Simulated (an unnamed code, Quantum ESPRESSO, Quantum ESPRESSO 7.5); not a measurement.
**From contact to tunnelling: vacuum gaps between two Mo(110) faces**

How fast does transmission decay with width? The series: vacuum gaps between two Mo(110) faces.

Calculated with Quantum ESPRESSO 7.5; plane-wave DFT, PBE, GBRV ultrasoft pseudopotentials (cross-check by the unnamed code with PAW datasets).

This is a report of a sequence of runs, with most program output left out.

## (1) Starting point

The cell holds 16 atoms: 16 Mo. Its edges and angles: a = 3.160 Å, b = 2.737 Å, c = 37.517 Å, α = 90.0°, β = 90.0°, γ = 54.7°. It derives from Mo. Regions: left lead, 8 atoms (8 Mo); right lead, 8 atoms (8 Mo). The structure is stacked along c, and the current runs across the ab planes.

## (2) SCF with pw.x, 4 Å

One periodic cell holds a stretch of lead, the junction and more lead; the atoms stay as built.

j0.scf.in reads:

```
&control
  prefix = 'j0.scf'
  outdir = './out'
  pseudo_dir = './pseudo'
  calculation = 'scf'
  tprnfor = .true.
/
&system
  ibrav = 0
  nat = 16
  ntyp = 1
  ecutwfc = 40
  ecutrho = 200
  occupations = 'smearing'
  smearing = 'mv'
  degauss = 0.01
/
&electrons
  conv_thr = 1e-07
  mixing_beta = 0.25
  electron_maxstep = 120
  mixing_mode = 'local-TF'
/
ATOMIC_SPECIES
  Mo  95.9500  mo_pbe_v1.uspp.F.UPF
CELL_PARAMETERS angstrom
  3.16000000000000 0.00000000000000 0.00000000000000
  1.58000000000000 2.23445742854949 0.00000000000000
  0.00000000000000 0.00000000000000 37.51686142824235
ATOMIC_POSITIONS crystal
  Mo  0.000000000000 0.000000000000 0.000000000000
  Mo  0.500000000000 0.000000000000 0.059558751545
  Mo  0.000000000000 0.000000000000 0.119117503090
  Mo  0.500000000000 0.000000000000 0.178676254635
  Mo  0.000000000000 0.000000000000 0.238235006180
  Mo  0.500000000000 0.000000000000 0.297793757725
  Mo  0.000000000000 0.000000000000 0.357352509269
  Mo  0.500000000000 0.000000000000 0.416911260814
  Mo  0.000000000000 0.000000000000 0.523529987641
  Mo  0.500000000000 0.000000000000 0.583088739186
  Mo  0.000000000000 0.000000000000 0.642647490731
  Mo  0.500000000000 0.000000000000 0.702206242275
  Mo  0.000000000000 0.000000000000 0.761764993820
  Mo  0.500000000000 0.000000000000 0.821323745365
  Mo  0.000000000000 0.000000000000 0.880882496910
  Mo  0.500000000000 0.000000000000 0.940441248455
K_POINTS automatic
  9 11 1 0 0 0
```

The run is started by

```
OMP_NUM_THREADS=1 mpirun -n 8 pw.x -nk 4 -in j0.scf.in > j0.scf.out
```

Hardware: 8 MPI ranks of Arm Neoverse V2, shared host.

Read from the output:

```
free energy  : -30330.6989 eV
Fermi energy : 19.93 eV
```

The run needed 13 iterations to bring the estimated error under 1e-07 Ry; the largest force on any atom, held or free, is 0.52 eV/Å.

## (3) Transmission with pwcond.x, 4 Å

prefixt takes both regions from one run: the lead from 0 to bdl, the scattering region from bdl to bds (units of alat). ikind = 1 puts the same lead on both sides. The program's T_tot counts both spins in a run without spin; the tables below give T per spin.

j0.cond.in reads:

```
&inputcond
  outdir = './out'
  prefixt = 'j0.scf'
  tran_file = 'j0.cond.dat'
  bdl = 1.4142135633
  bds = 11.8724245032
  ikind = 1
  ewind = 4.0
  epsproj = 1e-05
  nz1 = 7
  energy0 = 0.4
  denergy = -0.4
/
21
  0.00000000 0.00000000 0.01562500
  0.00000000 0.12500000 0.03125000
  0.00000000 0.25000000 0.03125000
  0.00000000 0.37500000 0.03125000
  0.00000000 0.50000000 0.01562500
  0.12500000 0.00000000 0.06250000
  0.12500000 0.25000000 0.06250000
  0.12500000 0.37500000 0.06250000
  0.12500000 0.50000000 0.06250000
  0.25000000 0.00000000 0.06250000
  0.25000000 0.12500000 0.03125000
  0.25000000 0.37500000 0.06250000
  0.25000000 0.50000000 0.06250000
  0.25000000 0.62500000 0.03125000
  0.37500000 0.00000000 0.06250000
  0.37500000 0.12500000 0.06250000
  0.37500000 0.50000000 0.06250000
  0.37500000 0.62500000 0.06250000
  0.50000000 0.00000000 0.03125000
  0.50000000 0.12500000 0.06250000
  0.50000000 0.25000000 0.03125000
3
```

The run is started by

```
OMP_NUM_THREADS=1 mpirun -n 8 pwcond.x -in j0.cond.in > j0.cond.out
```

Numbers from this step:

```
lead channels at the Fermi level, one spin : 1
transmission at the Fermi level, one spin  : 0.1653
conductance                                : 0.1653 G₀
```

Per spin; mean over the k mesh across the current. Open channels, zone mean against energy, zero at the Fermi level:

```csv
energy (eV),"open channels, zone mean"
-0.400,1.12
0.000,1
0.400,1.25
```

Per spin; mean over the k mesh across the current. Table of transmission, zone mean by energy, zero at the Fermi level:

```csv
energy (eV),"transmission, zone mean"
-0.400,0.188
0.000,0.165
0.400,0.307
```

At 0.000 eV; k in fractions of b1, b2. Transmission by k point:

```csv
k1,k2,weight,t,channels
0,0,0.01562,0.8427,2
0,0.125,0.03125,0.7762,3
0,0.25,0.03125,0.953,2
0,0.375,0.03125,0.1519,2
0,0.5,0.01562,0.07063,2
0.125,0,0.0625,0.2665,2
0.125,0.25,0.0625,0.06077,2
0.125,0.375,0.0625,0,0
0.125,0.5,0.0625,0.1006,2
0.25,0,0.0625,0,0
0.25,0.125,0.03125,0.6321,1
0.25,0.375,0.0625,0,0
0.25,0.5,0.0625,0,0
0.25,0.625,0.03125,0.1291,1
0.375,0,0.0625,0.5032,2
0.375,0.125,0.0625,0.002403,1
0.375,0.5,0.0625,0,0
0.375,0.625,0.0625,0,0
0.5,0,0.03125,0.3014,2
0.5,0.125,0.0625,0,0
0.5,0.25,0.03125,0.02281,1
```

The run is unpolarised; a magnetic state was not tried, may lie lower and would change T.

## (4) The same in the unnamed code, 4 Å

A second code with its own PAW datasets, on the same atoms.

Level of this step: plane-wave DFT, PBE, unnamed-code PAW (unnamed code).

input.yaml reads:

```yaml
crystal:
  lattice:
    - [3.16, 0.0, 0.0]
    - [1.58, 2.2344574285, 0.0]
    - [0.0, 0.0, 37.5168614282]
  atoms:
    - { symbol: Mo, position: [0.0, 0.0, 0.0] }
    - { symbol: Mo, position: [0.5, 0.0, 0.0595587515] }
    - { symbol: Mo, position: [0.0, 0.0, 0.1191175031] }
    - { symbol: Mo, position: [0.5, 0.0, 0.1786762546] }
    - { symbol: Mo, position: [0.0, 0.0, 0.2382350062] }
    - { symbol: Mo, position: [0.5, 0.0, 0.2977937577] }
    - { symbol: Mo, position: [0.0, 0.0, 0.3573525093] }
    - { symbol: Mo, position: [0.5, 0.0, 0.4169112608] }
    - { symbol: Mo, position: [0.0, 0.0, 0.5235299876] }
    - { symbol: Mo, position: [0.5, 0.0, 0.5830887392] }
    - { symbol: Mo, position: [0.0, 0.0, 0.6426474907] }
    - { symbol: Mo, position: [0.5, 0.0, 0.7022062423] }
    - { symbol: Mo, position: [0.0, 0.0, 0.7617649938] }
    - { symbol: Mo, position: [0.5, 0.0, 0.8213237454] }
    - { symbol: Mo, position: [0.0, 0.0, 0.8808824969] }
    - { symbol: Mo, position: [0.5, 0.0, 0.9404412485] }
kpoints:
  mp_grid: { grid: [9, 11, 1] }
hamiltonian:
  xc: pbe
scf:
  occupations: { method: fermi_dirac, width: 0.1 }
  convergence: { dr2_threshold: 1.0e-08 }
output:
  transmission: { leads: [[0, 2]], e_range: [-0.4, 0.4], de: 0.4, kmesh: [8, 8] }
  write_potential: true
  write_density: true
  volumetric_format: npy
  elf: true
```

The run is started by

```
dft run input.yaml --threads 8 --pin off --max-ram 16384MiB --backend cpu --events-out ev --progress --plain --runs-dir out
```

Wall time 27 s (8 threads); peak memory 2.6 GiB; 3.3 min of CPU time.

Read from the output:

```
free energy                                  : -79294.4032 eV
energy at zero smearing                      : -79294.2088 eV
smearing term TS                             : 0.3889 eV
Fermi energy                                 : 19.68 eV
symmetry operations                          : 4
transmission at the Fermi level, one spin    : 0.1661
step of the lead's Hamiltonian over a period : 2.2 meV
```

Per spin; mean over the k mesh across the current. The transmission, zone mean by energy, zero at the Fermi level:

```csv
energy (eV),"transmission, zone mean"
-0.400,0.186
0.000,0.166
0.400,0.308
```

Per spin; mean over the k mesh across the current. Open channels, zone mean against energy, zero at the Fermi level:

```csv
energy (eV),"open channels, zone mean"
-0.400,1.12
0.000,1
0.400,1.25
```

Electrostatic potential energy in the ca plane at fractional y = 0.000, with atoms of Mo within 0.2 Å of it. With pseudopotentials it is smooth inside the atoms' cores, unlike the true potential.

Values in eV, 5 rows by 16 columns, each cell a mean:
```
 13  15 -31 -19  15  15  23  21 -21 -30  15  13   4 -44   5  13
-32  -1  10  12 -12 -24  19  23  13  11  -3 -31  12   7  12 -32
-55 -13  19  19 -29 -45  17  23  21  19 -15 -54  11  19  11 -55
-15   6  -1   5  -1  -9  20  22   5   1   5 -14  11  -6  12 -15
 18  16 -41 -27  18  19  23  20 -30 -39  16  18   1 -55   1  18
```
Columns run along c (16.0 Å, from fractional 0.29 to 0.71 of the cell; values clipped at the 3rd and 97th percentile), rows up along a (3.2 Å). Atoms in or near the plane, at fractional coordinates: Mo at (0.30, 0.50), Mo at (0.36, 0.00), Mo at (0.42, 0.50), Mo at (0.52, 0.00), Mo at (0.58, 0.50), Mo at (0.64, 0.00), Mo at (0.70, 0.50).

Valence density in the ca plane at fractional y = 0.000, with atoms of Mo within 0.2 Å of it. It is the smooth field of the valence electrons, not physical close to the nuclei.

Ten even steps from '0' (0.0 e/Å³) to '9' (6.5 e/Å³), each cell a mean:
```
00000159951000000000001599410000001489510000
01100013310001100000000133100011000133200011
46630000000036630000000000001366310000000267
79951000000159961000000000001699610000001599
69841000000149951000000000001599510000001489
23310001100013310000000011000133100011000133
00000036631000000000000366300000000367310000
00000169961000000000001699510000001599710000
```
Columns run along c (16.0 Å, from fractional 0.29 to 0.71 of the cell), rows up along a (3.2 Å). Atoms in or near the plane, at fractional coordinates: Mo at (0.30, 0.50), Mo at (0.36, 0.00), Mo at (0.42, 0.50), Mo at (0.52, 0.00), Mo at (0.58, 0.50), Mo at (0.64, 0.00), Mo at (0.70, 0.50).

The unnamed code finds T = 0.166 against pwcond's 0.165.

## (5) Ground state, 5 Å

Level of this step: plane-wave DFT, PBE, GBRV ultrasoft pseudopotentials (Quantum ESPRESSO 7.5).

j1.scf.in reads:

```
&control
  prefix = 'j1.scf'
  outdir = './out'
  pseudo_dir = './pseudo'
  calculation = 'scf'
  tprnfor = .true.
/
&system
  ibrav = 0
  nat = 16
  ntyp = 1
  ecutwfc = 40
  ecutrho = 200
  occupations = 'smearing'
  smearing = 'mv'
  degauss = 0.01
/
&electrons
  conv_thr = 1e-07
  mixing_beta = 0.25
  electron_maxstep = 120
  mixing_mode = 'local-TF'
/
ATOMIC_SPECIES
  Mo  95.9500  mo_pbe_v1.uspp.F.UPF
CELL_PARAMETERS angstrom
  3.16000000000000 0.00000000000000 0.00000000000000
  1.58000000000000 2.23445742854949 0.00000000000000
  0.00000000000000 0.00000000000000 38.51686142824235
ATOMIC_POSITIONS crystal
  Mo  0.000000000000 0.000000000000 0.000000000000
  Mo  0.500000000000 0.000000000000 0.058012448203
  Mo  0.000000000000 0.000000000000 0.116024896406
  Mo  0.500000000000 0.000000000000 0.174037344609
  Mo  0.000000000000 0.000000000000 0.232049792812
  Mo  0.500000000000 0.000000000000 0.290062241015
  Mo  0.000000000000 0.000000000000 0.348074689218
  Mo  0.500000000000 0.000000000000 0.406087137421
  Mo  0.000000000000 0.000000000000 0.535900414376
  Mo  0.500000000000 0.000000000000 0.593912862579
  Mo  0.000000000000 0.000000000000 0.651925310782
  Mo  0.500000000000 0.000000000000 0.709937758985
  Mo  0.000000000000 0.000000000000 0.767950207188
  Mo  0.500000000000 0.000000000000 0.825962655391
  Mo  0.000000000000 0.000000000000 0.883975103594
  Mo  0.500000000000 0.000000000000 0.941987551797
K_POINTS automatic
  9 11 1 0 0 0
```

The run is started by

```
OMP_NUM_THREADS=1 mpirun -n 8 pw.x -nk 4 -in j1.scf.in > j1.scf.out
```

Numbers from this step:

- free energy: -30330.3339 eV
- Fermi energy: 19.31 eV

## (6) The open system, 5 Å

j1.cond.in is the input of step 3 with these lines changed:

```diff
@@ -2,6 +2,6 @@
   outdir = './out'
-  prefixt = 'j0.scf'
-  tran_file = 'j0.cond.dat'
+  prefixt = 'j1.scf'
+  tran_file = 'j1.cond.dat'
   bdl = 1.4142135633
-  bds = 11.8724245032
+  bds = 12.1888801994
   ikind = 1
```

The run is started by

```
OMP_NUM_THREADS=1 mpirun -n 8 pwcond.x -in j1.cond.in > j1.cond.out
```

Read from the output:

* transmission at the Fermi level, one spin: 0.1307
* conductance: 0.1307 G₀

Per spin; mean over the k mesh across the current. Transmission, zone mean against energy, zero at the Fermi level:

```csv
energy (eV),"transmission, zone mean"
-0.400,0.119
0.000,0.131
0.400,0.217
```

The run is unpolarised; a magnetic state was not tried, may lie lower and would change T.

T goes from 0.165 to 0.131, a factor of 1.3.

## (7) The same in the unnamed code, 5 Å

Level of this step: plane-wave DFT, PBE, unnamed-code PAW (unnamed code).

input.yaml reads:

```yaml
crystal:
  lattice:
    - [3.16, 0.0, 0.0]
    - [1.58, 2.2344574285, 0.0]
    - [0.0, 0.0, 38.5168614282]
  atoms:
    - { symbol: Mo, position: [0.0, 0.0, 0.0] }
    - { symbol: Mo, position: [0.5, 0.0, 0.0580124482] }
    - { symbol: Mo, position: [0.0, 0.0, 0.1160248964] }
    - { symbol: Mo, position: [0.5, 0.0, 0.1740373446] }
    - { symbol: Mo, position: [0.0, 0.0, 0.2320497928] }
    - { symbol: Mo, position: [0.5, 0.0, 0.290062241] }
    - { symbol: Mo, position: [0.0, 0.0, 0.3480746892] }
    - { symbol: Mo, position: [0.5, 0.0, 0.4060871374] }
    - { symbol: Mo, position: [0.0, 0.0, 0.5359004144] }
    - { symbol: Mo, position: [0.5, 0.0, 0.5939128626] }
    - { symbol: Mo, position: [0.0, 0.0, 0.6519253108] }
    - { symbol: Mo, position: [0.5, 0.0, 0.709937759] }
    - { symbol: Mo, position: [0.0, 0.0, 0.7679502072] }
    - { symbol: Mo, position: [0.5, 0.0, 0.8259626554] }
    - { symbol: Mo, position: [0.0, 0.0, 0.8839751036] }
    - { symbol: Mo, position: [0.5, 0.0, 0.9419875518] }
kpoints:
  mp_grid: { grid: [9, 11, 1] }
hamiltonian:
  xc: pbe
scf:
  occupations: { method: fermi_dirac, width: 0.1 }
  convergence: { dr2_threshold: 1.0e-08 }
output:
  transmission: { leads: [[0, 2]], e_range: [-0.4, 0.4], de: 0.4, kmesh: [8, 8] }
  write_potential: true
  write_density: true
  volumetric_format: npy
```

The run is started by

```
dft run input.yaml --threads 8 --pin off --max-ram 16384MiB --backend cpu --events-out ev --progress --plain --runs-dir out
```

Wall time 28 s (8 threads); peak memory 2.6 GiB; 3.4 min of CPU time.

Read from the output:

| Item | Value |
| --- | --- |
| free energy | -79294.0346 eV |
| energy at zero smearing | -79293.8364 eV |
| smearing term TS | 0.3963 eV |
| Fermi energy | 19.07 eV |
| transmission at the Fermi level, one spin | 0.1311 |

Per spin; mean over the k mesh across the current. Transmission, zone mean against energy, zero at the Fermi level:

```csv
energy (eV),"transmission, zone mean"
-0.400,0.119
0.000,0.131
0.400,0.219
```

The unnamed code finds T = 0.131 against pwcond's 0.131.

## (8) Ground state, 6 Å

Level of this step: plane-wave DFT, PBE, GBRV ultrasoft pseudopotentials (Quantum ESPRESSO 7.5).

j2.scf.in reads:

```
&control
  prefix = 'j2.scf'
  outdir = './out'
  pseudo_dir = './pseudo'
  calculation = 'scf'
  tprnfor = .true.
/
&system
  ibrav = 0
  nat = 16
  ntyp = 1
  ecutwfc = 40
  ecutrho = 200
  occupations = 'smearing'
  smearing = 'mv'
  degauss = 0.01
/
&electrons
  conv_thr = 1e-07
  mixing_beta = 0.25
  electron_maxstep = 120
  mixing_mode = 'local-TF'
/
ATOMIC_SPECIES
  Mo  95.9500  mo_pbe_v1.uspp.F.UPF
CELL_PARAMETERS angstrom
  3.16000000000000 0.00000000000000 0.00000000000000
  1.58000000000000 2.23445742854949 0.00000000000000
  0.00000000000000 0.00000000000000 39.51686142824235
ATOMIC_POSITIONS crystal
  Mo  0.000000000000 0.000000000000 0.000000000000
  Mo  0.500000000000 0.000000000000 0.056544405294
  Mo  0.000000000000 0.000000000000 0.113088810588
  Mo  0.500000000000 0.000000000000 0.169633215882
  Mo  0.000000000000 0.000000000000 0.226177621176
  Mo  0.500000000000 0.000000000000 0.282722026471
  Mo  0.000000000000 0.000000000000 0.339266431765
  Mo  0.500000000000 0.000000000000 0.395810837059
  Mo  0.000000000000 0.000000000000 0.547644757647
  Mo  0.500000000000 0.000000000000 0.604189162941
  Mo  0.000000000000 0.000000000000 0.660733568235
  Mo  0.500000000000 0.000000000000 0.717277973529
  Mo  0.000000000000 0.000000000000 0.773822378824
  Mo  0.500000000000 0.000000000000 0.830366784118
  Mo  0.000000000000 0.000000000000 0.886911189412
  Mo  0.500000000000 0.000000000000 0.943455594706
K_POINTS automatic
  9 11 1 0 0 0
```

The run is started by

```
OMP_NUM_THREADS=1 mpirun -n 8 pw.x -nk 4 -in j2.scf.in > j2.scf.out
```

Read from the output:

| Quantity | Value |
| --- | --- |
| free energy | -30330.2533 eV |
| Fermi energy | 18.71 eV |

## (9) The open system, 6 Å

j2.cond.in is the input of step 6 with these lines changed:

```diff
@@ -2,6 +2,6 @@
   outdir = './out'
-  prefixt = 'j1.scf'
-  tran_file = 'j1.cond.dat'
+  prefixt = 'j2.scf'
+  tran_file = 'j2.cond.dat'
   bdl = 1.4142135633
-  bds = 12.1888801994
+  bds = 12.5053358956
   ikind = 1
```

The run is started by

```
OMP_NUM_THREADS=1 mpirun -n 8 pwcond.x -in j2.cond.in > j2.cond.out
```

Read from the output:

| Item | Value |
| --- | --- |
| transmission at the Fermi level, one spin | 0.1257 |
| conductance | 0.1257 G₀ |

Per spin; mean over the k mesh across the current. Transmission, zone mean against energy, zero at the Fermi level:

```csv
energy (eV),"transmission, zone mean"
-0.400,0.0520
0.000,0.126
0.400,0.0465
```

At 0.000 eV; k in fractions of b1, b2. Transmission by k point:

```csv
k1,k2,weight,t,channels
0,0,0.01562,0.4508,2
0,0.125,0.03125,0.1905,3
0,0.25,0.03125,0.03922,2
0,0.375,0.03125,1.64e-4,2
0,0.5,0.01562,1.35e-4,2
0.125,0,0.0625,0.9863,2
0.125,0.25,0.0625,0.6128,2
0.125,0.375,0.0625,0,0
0.125,0.5,0.0625,2.03e-4,2
0.25,0,0.0625,0,0
0.25,0.125,0.03125,0.3551,1
0.25,0.375,0.0625,0,0
0.25,0.5,0.0625,0,0
0.25,0.625,0.03125,2.05e-4,1
0.375,0,0.0625,0.005751,2
0.375,0.125,0.0625,6.82e-4,1
0.375,0.5,0.0625,0,0
0.375,0.625,0.0625,0,0
0.5,0,0.03125,0.001211,2
0.5,0.125,0.0625,0,0
0.5,0.25,0.03125,1.58e-5,1
```

The run is unpolarised; a magnetic state was not tried, may lie lower and would change T.

T goes from 0.131 to 0.126, a factor of 1.0.

## (10) Cross-check with the unnamed code, 6 Å

Level of this step: plane-wave DFT, PBE, unnamed-code PAW (unnamed code).

input.yaml, the sections that differ from step 7:

```yaml
crystal:
  lattice:
    - [3.16, 0.0, 0.0]
    - [1.58, 2.2344574285, 0.0]
    - [0.0, 0.0, 39.5168614282]
  atoms:
    - { symbol: Mo, position: [0.0, 0.0, 0.0] }
    - { symbol: Mo, position: [0.5, 0.0, 0.0565444053] }
    - { symbol: Mo, position: [0.0, 0.0, 0.1130888106] }
    - { symbol: Mo, position: [0.5, 0.0, 0.1696332159] }
    - { symbol: Mo, position: [0.0, 0.0, 0.2261776212] }
    - { symbol: Mo, position: [0.5, 0.0, 0.2827220265] }
    - { symbol: Mo, position: [0.0, 0.0, 0.3392664318] }
    - { symbol: Mo, position: [0.5, 0.0, 0.3958108371] }
    - { symbol: Mo, position: [0.0, 0.0, 0.5476447576] }
    - { symbol: Mo, position: [0.5, 0.0, 0.6041891629] }
    - { symbol: Mo, position: [0.0, 0.0, 0.6607335682] }
    - { symbol: Mo, position: [0.5, 0.0, 0.7172779735] }
    - { symbol: Mo, position: [0.0, 0.0, 0.7738223788] }
    - { symbol: Mo, position: [0.5, 0.0, 0.8303667841] }
    - { symbol: Mo, position: [0.0, 0.0, 0.8869111894] }
    - { symbol: Mo, position: [0.5, 0.0, 0.9434555947] }
# kpoints, hamiltonian, scf, output: as in step 7
```

The run is started by

```
dft run input.yaml --threads 8 --pin off --max-ram 16384MiB --backend cpu --events-out ev --progress --plain --runs-dir out
```

It took 30 s on 8 threads; peak memory 2.7 GiB; 3.7 min of CPU time.

Read from the output:

| Item | Value |
| --- | --- |
| free energy | -79293.9503 eV |
| energy at zero smearing | -79293.7492 eV |
| smearing term TS | 0.4021 eV |
| Fermi energy | 18.47 eV |
| transmission at the Fermi level, one spin | 0.1255 |
| step of the lead's Hamiltonian over a period | 2.6 meV |

Per spin; mean over the k mesh across the current. Transmission, zone mean against energy, zero at the Fermi level:

```csv
energy (eV),"transmission, zone mean"
-0.400,0.0512
0.000,0.126
0.400,0.0458
```

The unnamed code finds T = 0.126 against pwcond's 0.126.

(Part 1 of 2 ends here.)

[Logs are printed without paths, hosts, clocks, repeated set-up lines and the standing remarks that a program may print on its own settings, such as how far it seeks lower states.]

[Hosts, paths, dates, database ids (printed as entryN), source tags and the programs' standing remarks are cut or masked in the printed files.]

[Maps of the electrostatic potential energy from the unnamed code leave out the sawtooth potential of an applied field or a dipole correction, so their vacuum need not be flat; planar profiles and work functions include it.]
